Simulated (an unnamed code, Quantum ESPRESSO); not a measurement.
# Are band offsets transitive? AlP, GaP and MgS

How the rows were computed: Quantum ESPRESSO 7.5, LDA with GBRV files. Each pair is a 5 + 5 layer (110) superlattice with atoms on ideal cubic sites at the pair's mean lattice constant; bulk valence tops are placed on the mean potential of each half. An offset X/Y is the valence top of Y less that of X.

```tsv
interface	a (Å)	valence offset (eV)
AlP/GaP	5.4	+0.527
GaP/MgS	5.493	−1.996
```

To predict: What is the offset AlP/MgS, computed at a = 5.493 Å?

By hand: If offsets were properties of the bulk crystals alone, they would add: +0.527 + (−1.996) = −1.469 eV.

What the calculation gave: −1.674 eV; the sum misses by +0.205 eV. The rule fails by more than 0.15 eV here. The three lattice constants differ by up to 1.7 %, so strain shifts of the valence tops enter the miss along with interface dipoles.

**Limits.** No interface relaxation, no spin-orbit coupling, thickness untested.

Wall times in the study that this comes from, which may hold more runs than are used here (LDA), on shared hosts:

| program | run | formula | atoms | k-mesh | cutoff | hardware | runs | wall time |
| --- | --- | --- | --- | --- | --- | --- | --- | --- |
| Quantum ESPRESSO's pw.x | SCF | various | 4 to 20 | 6×8×1 to 6×8×8 | 40 Ry | 4 MPI ranks of Arm Neoverse V1 | 6 | 7.4 s to 11 min each |
| Quantum ESPRESSO's pw.x | bands at fixed density | AlP; GaP; MgS | 4 | – | 40 Ry | 4 MPI ranks of Arm Neoverse V1 | 4 | 15 to 28 s each |
| Quantum ESPRESSO's average.x | – | various | 4 to 20 | – | – | 1 thread of Arm Neoverse V1 | 6 | 0.47 to 0.56 s each |
| Quantum ESPRESSO's pw.x | SCF | GaP; MgS; MgGaPS | 4 to 20 | 6×8×1 to 6×8×8 | 40 Ry | 4 MPI ranks of AMD EPYC 7R32 (Zen 2) | 3 | 11 s to 9.7 min each |
| Quantum ESPRESSO's pw.x | bands at fixed density | GaP; MgS | 4 | – | 40 Ry | 4 MPI ranks of AMD EPYC 7R32 (Zen 2) | 2 | 16 to 24 s each |
| Quantum ESPRESSO's average.x | – | GaP; MgS; MgGaPS | 4 to 20 | – | – | 1 thread of AMD EPYC 7R32 (Zen 2) | 3 | 0.77 to 1.1 s each |

Each time is that of one step. Some steps read the files of earlier runs, which need not all be listed here.

[Logs are printed without paths, hosts, clocks, repeated set-up lines and the standing remarks that a program may print on its own settings, such as how far it seeks lower states.]
